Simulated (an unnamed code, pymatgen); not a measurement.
# NaFe, a series: vacancies on the Fe site 1

Space group Cmcm (no. 63), a = 9.3111 Å, b = 6.8349 Å, c = 4.9894 Å.

| site | atom | x | y | z |
| --- | --- | --- | --- | --- |
| 4c | Fe | 1/2 | 0.7761 | 3/4 |
| 4a | Fe | 0 | 0 | 0 |
| 8g | Na | 0.6832 | 0.8453 | 1/4 |

The structure is made up (other elements in a known structure type) and was relaxed with DFT (PBEsol) in that symmetry; it need not be stable.

The pattern is calculated, not measured: kinematic powder X-ray diffraction, neutral independent atoms without anomalous dispersion, Lorentz-polarisation factor of an unpolarised beam without monochromator (pymatgen; isotropic B of 0.68 Å² (Fe) and 1.13 Å² (Na)).

Radiation: X-rays of λ = 0.8266 Å; lines of intensity 0.1 or more. Sites are counted in the order of the table. The series: vacancies on the Fe site 1. At x = 0.15 the mixed sites hold 0.85 Fe (multiplicity 4), and the other members scale with x.

The cell is held, so positions stay and only intensities move (strongest line of each pattern = 100).

```csv
2θ (°),hkl,x = 0,0.02,0.15
8.60,110,59.2,61.4,79.2
10.19,200,100.0,100.0,100.0
12.83,111,54.5,52.9,42.5
13.89,020,1.3,1.2,0.3
16.82,310,43.2,44.6,55.8
16.86,021,5.1,5.4,7.8
17.26,220,1.6,1.9,4.8
19.07,002,6.2,6.1,5.1
19.35,311,94.8,95.1,97.4
19.73,221,23.2,23.5,25.6
20.45,400,27.9,28.1,29.4
20.96,112,51.6,52.8,61.9
21.53,130,42.1,42.8,48.3
21.67,202,3.8,4.2,7.6
23.58,131,18.0,17.8,16.6
23.67,022,48.9,49.5,53.4
24.81,420,<0.1,<0.1,0.5
25.53,312,8.2,8.4,9.5
25.83,222,45.1,45.4,47.4
26.01,330,3.8,3.8,3.9
26.60,510,1.3,1.4,1.9
26.62,421,2.1,2.1,2.1
27.75,331,5.9,5.7,4.8
27.99,040,4.1,4.1,4.1
28.11,402,<0.1,<0.1,0.4
28.30,511,1.9,1.8,1.0
28.91,132,0.5,0.5,1.0
29.86,240,21.3,21.6,23.7
```

Among lines that reach an intensity of 2 and stay in both lists, at x = 0.15 220 rises most in proportion (1.6 to 4.8) and 111 falls most (54.5 to 42.5). Each list is scaled to its own strongest line, so a change of that line moves all others; ratios of lines are what counts.

Q: Read x from I(220) = 2.38, I(111) = 50.59.

The ratio I(220)/I(111) runs 0.029 at 0, 0.035 at 0.02, 0.113 at 0.15. The sample's 0.047 interpolates to 0.052 on a logarithmic scale of the ratio; the value used was 0.05.

The same ends with neutrons of λ = 1.622 Å (no thermal factor), 2θ from 10° to 55°, the lines of either list (24 at most); a dash means under 0.1:

```csv
2θ (°),hkl,x = 0,0.15
16.93,110,41.3,54.0
20.06,200,75.1,73.8
25.33,111,45.9,35.4
27.46,020,0.9,0.2
33.35,310,40.1,50.7
33.43,021,4.0,6.1
34.24,220,1.4,4.4
37.94,002,6.0,4.7
38.52,311,100.0,100.0
39.30,221,24.4,26.2
40.78,400,32.8,33.9
41.81,112,61.2,71.8
43.00,130,51.3,57.5
43.29,202,4.2,8.6
47.27,131,25.0,22.5
47.47,022,67.9,72.3
49.86,420,-,0.8
51.40,312,13.5,15.4
52.03,222,72.7,74.7
52.41,330,6.7,6.7
53.66,510,2.4,3.2
53.72,421,3.5,3.3
```

Wall times in the study that this comes from, which may hold more runs than are used here (NaFe), all on 4 threads of Arm Neoverse V2, shared host:

| program | run | level | atoms | k-mesh | cutoff | runs | wall time |
| --- | --- | --- | --- | --- | --- | --- | --- |
| pymatgen | X-ray powder pattern | – | – | – | – | 4 | 1.1 s each |
| pymatgen | neutron powder pattern | – | – | – | – | 2 | 1 to 1.1 s each |
| unnamed code | cell relaxation | PBEsol, spin-polarised | 8 | 5×5×5 | 420 eV | 1 | 2.1 min |

[Logs are printed without paths, hosts, clocks, repeated set-up lines and the standing remarks that a program may print on its own settings, such as how far it seeks lower states.]

[A formula made up here can match a known compound.]
